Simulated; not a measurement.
# AgF (model cell, started as wurtzite): phonons and vibrational spectra

The cell of AgF (model cell, started as wurtzite) is at rest. What are its phonons? After the zone centre comes a 2×2×2 q mesh on a 12×12×8 k mesh.

Program: an electronic-structure code. Level of theory: DFT LDA, scalar-relativistic, plane waves, PAW. Results are calculated unless marked as measured.

The structure was built from a prototype and need not be the compound's stable phase.

### 1. Set-up

Symmetry: P6_3/mmc, No. 194, hexagonal system. Conventional cell: a = 4.014 Å, b = 4.014 Å, c = 4.709 Å, α = 90.00°, β = 90.00°, γ = 120.00°. Nearest to Ag lie 5 F at 2.32 to 2.35 Å. F has 5 Ag at 2.32 to 2.35 Å nearest. Farther neighbours and most contacts between anions are not listed.

Structure file:

```cif
data_structure
_symmetry_space_group_name_H-M 'P 1'
_symmetry_Int_Tables_number 1
_cell_length_a 4.0139
_cell_length_b 4.0139
_cell_length_c 4.7092
_cell_angle_alpha 90.000
_cell_angle_beta 90.000
_cell_angle_gamma 120.000
_cell_volume 65.71
loop_
_atom_site_label
_atom_site_type_symbol
_atom_site_fract_x
_atom_site_fract_y
_atom_site_fract_z
_atom_site_occupancy
Ag1 Ag 0.33333 0.66667 0.93750 1
Ag2 Ag 0.66667 0.33333 0.43750 1
F3 F 0.33333 0.66667 0.43750 1
F4 F 0.66667 0.33333 0.93750 1
```

### 2. Modes at Γ

The cell comes from relaxations at this level that are not shown. The zone centre comes first: it holds the modes that light can see, as far as symmetry allows. No field response is asked, since the mesh shows no gap.

Input file input.yaml:

```yaml
crystal:
  lattice:
    - [4.0138959602, 3.0438e-06, 0.0]
    - [-2.0069506161, 3.4761343478, 0.0]
    - [0.0, 0.0, 4.7092382587]
  atoms:
    - { symbol: Ag, position: [0.3333333333, 0.6666666667, -0.0625] }
    - { symbol: Ag, position: [0.6666666667, 0.3333333333, 0.4375] }
    - { symbol: F, position: [0.3333333333, 0.6666666667, 0.4375] }
    - { symbol: F, position: [0.6666666667, 0.3333333333, 0.9375] }
kpoints:
  mp_grid: { grid: [12, 12, 8] }
hamiltonian:
  xc: lda
scf:
  occupations: { method: methfessel_paxton, width: 0.15 }
output:
  eigenvalues: true
phonons:
  method: dfpt
```

Run with:

```sh
> dft run input.yaml --threads 4 --pin off --max-ram 7168MiB --backend cpu --events-out ev --progress --plain --runs-dir out
```

Numbers of over 12 decimals in the logs are rounded to 6 here.

The program printed:

```text
Engine: dft, aarch64-unknown-linux-gnu
Pseudopotentials: kind: paw
Pseudopotential: Ag, paw, valence charge 19, recommended cutoff 420 eV (normal), Ag.paw
Pseudopotential: F, paw, valence charge 7, recommended cutoff 420 eV (normal), F.paw
Functional definition: SPW92
  exchange = slater_x
  correlation = pw_c
Crystal: 4 atoms, lattice volume = 65.707 Å³
Basis set: ecut = 420 eV, 1323 PW (Γ), exchange–correlation on 54×54×64 points (8 copies of the dense FFT grid, shifted against one another)
Bands: 32, of which v1, the nominal top of the filled ones, is band 26 counted from 1 (25 counted from 0)
Symmetry: 24 space group operations
k-points: 320 of 1152 (irreducible under 2 space group operations, time reversal used)
Non-local potential: Ag, projectors of the file, l = 0: 3, l = 1: 2, l = 2: 2, l = 3: 1
Non-local potential: F, projectors of the file, l = 0: 2, l = 1: 2, l = 2: 1
PAW form: soft (Blöchl's): semilocal exchange-correlation on the pseudo side does not see the compensation charge
PAW frozen core: Ag, regenerated for the run's functional, and the local potential with it (the file was generated under x = pbe(κ = 0.804, μ = 0.219515), c = pbe(β = 0.066725))
PAW frozen core: F, regenerated for the run's functional, and the local potential with it (the file was generated under x = pbe(κ = 0.804, μ = 0.219515), c = pbe(β = 0.066725))
PAW one-centre angular grid: Ag, 590 points (default); XC on 64 Gauss nodes
PAW one-centre angular grid: F, 110 points (default); XC on 64 Gauss nodes
Initial density: superposition of atomic densities (neutral atoms: chi_scale 0, normalization atom), corrected by the library's trained network
Initial wavefunctions: pseudopotential atomic-orbital guess
Functional: x = slater, c = lda
SCF iter   1: F=—  HF=-16501.096638 eV  |F-HF|=—  |Δ(HF+E_count)|=         —  Δρ=2.15e-2  dr2=2.30e-1  ethr=1.77e-3  ⟨swp⟩=5.0  Hψ=35231  notcnv=0  defer=31
preconditioner: auto → LDOS  [metal: Δε(μ)=0.023 eV  Ē_g=11.945 eV  σ=0.150 eV  W_gap=0.13  n_scr=20 (ndim 8)  ℏωp=27.5 eV  f_vac=0.185  D(μ)=1.46/eV (n_scr^D=8)  β→1.0]
SCF iter   2: F=—  HF=-16501.125853 eV  |F-HF|=—  |Δ(HF+E_count)|=   2.92e-2  S|Δr|=    0.00e0  Δρ=2.58e-2  dr2=2.93e-1  ethr=4.42e-4  ⟨swp⟩=2.0  Hψ=21879  notcnv=0  defer=527
SCF iter   3: F=—  HF=-16501.038191 eV  |F-HF|=—  |Δ(HF+E_count)|=   8.77e-2  S|Δr|=    0.00e0  Δρ=4.70e-3  dr2=8.52e-3  ethr=4.42e-4  ⟨swp⟩=2.0  Hψ=16210  notcnv=0  defer=527
SCF iter   4: F=—  HF=-16501.035395 eV  |F-HF|=—  |Δ(HF+E_count)|=   2.80e-3  S|Δr|=    0.00e0  Δρ=5.52e-4  dr2=1.76e-4  ethr=1.64e-5  ⟨swp⟩=2.0  Hψ=14880  notcnv=0  defer=525
SCF iter   5: F=—  HF=-16501.035353 eV  |F-HF|=—  |Δ(HF+E_count)|=   4.17e-5  S|Δr|=    0.00e0  Δρ=1.08e-4  dr2=4.32e-6  ethr=3.39e-7  ⟨swp⟩=2.1  Hψ=13842  notcnv=0  defer=525
SCF iter   6: F=—  HF=-16501.035346 eV  |F-HF|=—  |Δ(HF+E_count)|=   6.87e-6  S|Δr|=    0.00e0  Δρ=9.42e-6  dr2=2.61e-8  ethr=8.30e-9  ⟨swp⟩=2.2  Hψ=14504  notcnv=0  defer=525
SCF iter   7: F=—  HF=-16501.035346 eV  |F-HF|=—  |Δ(HF+E_count)|=   1.17e-8  S|Δr|=    0.00e0  Δρ=1.02e-6  dr2=4.70e-10  ethr=5.01e-11  ⟨swp⟩=2.0  Hψ=16837  notcnv=0  defer=525
SCF iter   8: F=-16501.035346 eV  HF=-16501.035346 eV  |F-HF|=0.00e0  |Δ(HF+E_count)|=  8.73e-11  S|Δr|=    0.00e0  Δρ=1.01e-7  dr2=3.73e-12  ethr=1.00e-12  ⟨swp⟩=7.9  Hψ=50696  notcnv=0
SCF 1 converged in 8 iterations: F = -16501.035346 eV  dr2 = 3.73e-12
  greatest PAW one-centre occupation: 1.002 electrons in one spin orbital (limit 2), on the Ag atom at site 1 (counted from 0), in its partial waves of l = 0
DFPT response loops at Γ: preconditioner auto → none (partly filled bands, converged f_vac=0.178); β = 0.50; Broyden in place of MSR1
SCF converged after 8 iterations
Stability not checked: this state was not tested for a lower state beside it, because cold or Methfessel-Paxton smearing, or corrected tetrahedra, fill the levels in a way that the test cannot read (fill_not_monotonic; see scf.lower_state_search)
Free energy (F): -16501.035346 eV
Harris-Foulkes:  -16501.035346 eV  (|F-HF|=0.00e0)
Internal energy: -16501.038328 eV  (E = F + TS)
E sigma→0 (E₀):  -16501.036092 eV
Entropy (-TS):   0.002982 eV (0.745 meV/atom)
Fermi energy:    7.797698 eV
--- Per-component energies (eV) ---
  E_band       = -759.227469
  E_kinetic    = 1466.352737
  E_local      = -7004.375488  (includes V_loc(G=0)·N_el)
  E_nonlocal   = 334.242838
  E_hartree    = 3039.926080
  E_xc         = -517.845747
  E_vxc        = -663.965737  (∫ρ·V_xc dr)
  E_paw        = -7922.764962  (= ΣΔE_a)
  E_vpaw       = -971.338547  (= ΣTr[D̂ρ^β])
  E_aug_tail   = 0.004646  (compensation charges beyond the density's cutoff)
  E_ewald      = -5898.254550
  E_core_change = 1.676118  (= ΣΔE_core)
  E_smearing   = 0.002982  (= −TS)
  E_closure    = 0.000000  (closes the sum)
  Σ components = -16501.035346   (vs F -16501.035346, Δ=0.00e0)
--- Band table (eV; the first three rows and the last of 320) ---
  k-point 0: bands = [... 22 lower, 7.1986, 7.2966, 7.2966, 7.3177, 7.3177, 13.4789, 15.0868, 18.7810, ... 2 higher]
  k-point 1: bands = [... 22 lower, 7.2990, 7.2990, 7.3179, 7.3179, 7.4733, 12.9597, 15.7493, 18.7273, ... 2 higher]
  k-point 2: bands = [... 22 lower, 7.3057, 7.3057, 7.3186, 7.3186, 8.2571, 12.1075, 17.0262, 18.5959, ... 2 higher]
  k-point 319: bands = [... 22 lower, 6.5459, 6.5459, 7.7541, 7.7541, 12.5006, 12.5006, 14.9170, 14.9170, ... 2 higher]
--- Phonons (Γ-DFPT): 4 representative perturbations + reference, on 320 of 1152 k-points (Σ response iterations 13) ---
  k mesh reduced under 2 symmetry operations, with k and −k counted as one. Each operation leaves every solved perturbation unchanged. A smaller set is not used because it would not reduce the number of displacements times k-points to solve
  ASR residual: 5.190e-5 → 0.000e0 eV/Å²; symmetrization residual: 2.667e-4 eV/Å²
  ASR residual per site (eV/Å²): 6.09e-6 6.09e-6 5.19e-5 5.19e-5
  Γ frequencies (cm⁻¹): -44.94 -22.37 -22.37 0.00 0.00 0.00 192.44 192.44 224.59 224.59 239.77 281.37
  non-analytic LO–TO correction: not included (Born effective charges unavailable; polar crystals: no LO–TO splitting at Γ)
```

It took 2.5 min on 4 threads of Arm Neoverse N1, shared host; peak memory 1.7 GiB.

In the SCF lines HF is the Harris–Foulkes energy and dr2 the Hartree energy of the density residual, in eV; the loop may stop once dr2 is under the threshold and the program's other checks hold. Hψ counts applications of the Hamiltonian.

Numbers from this step:

* volume per atom: 16.43 Å³
* gap on the k-mesh: 0 eV
* sum-rule residual before enforcement: 5.19e-5 eV/Å²
* point group: 6/mmm
* highest optical mode at the zone centre (no LO-TO term): 281.4 cm⁻¹
* lowest optical zone-centre mode: -44.94 cm⁻¹

Patterns of degenerate modes are one choice out of their space. Modes at Γ, with each element's share of the kinetic energy (negative means imaginary):

```
mode  frequency (cm⁻¹)  symmetry  Ag %  F %
   1             -44.9       B1g    81   19
   2             -22.4       E2g    83   17
   3             -22.4       E2g    83   17
   4               0.0  acoustic    85   15
   5               0.0  acoustic    85   15
   6               0.0  acoustic    85   15
   7             192.4       E1u    15   85
   8             192.4       E1u    15   85
   9             224.6       E2g    17   83
  10             224.6       E2g    17   83
  11             239.8       A2u    15   85
  12             281.4       B1g    19   81
```

Displacements in mode 1 (-44.9 cm⁻¹), the largest set to 1:
```
Ag1  0.00  0.00  0.87
Ag2  0.00  0.00 -0.87
F3   0.00  0.00  1.00
F4   0.00  0.00 -1.00
```

Displacements in mode 7 (192.4 cm⁻¹), the largest set to 1:
```
Ag1 -0.18  0.05  0.00
Ag2 -0.18  0.05  0.00
F3   1.00 -0.27  0.00
F4   1.00 -0.27  0.00
```

Before it was imposed, the acoustic sum rule was missed by 5.2e-5 eV/Å². Small misses are needed for a sound result but don't prove that mesh and cutoff are converged. The lowest optical mode is imaginary, 44.9i cm⁻¹, so the energy falls along it.

[end of part 1 of 2]

[Logs are printed without paths, hosts, clocks, repeated set-up lines and the standing remarks that a program may print on its own settings, such as how far it seeks lower states.]

[Hosts, paths, dates, database ids (printed as entryN), source tags and the programs' standing remarks are cut or masked in the printed files.]
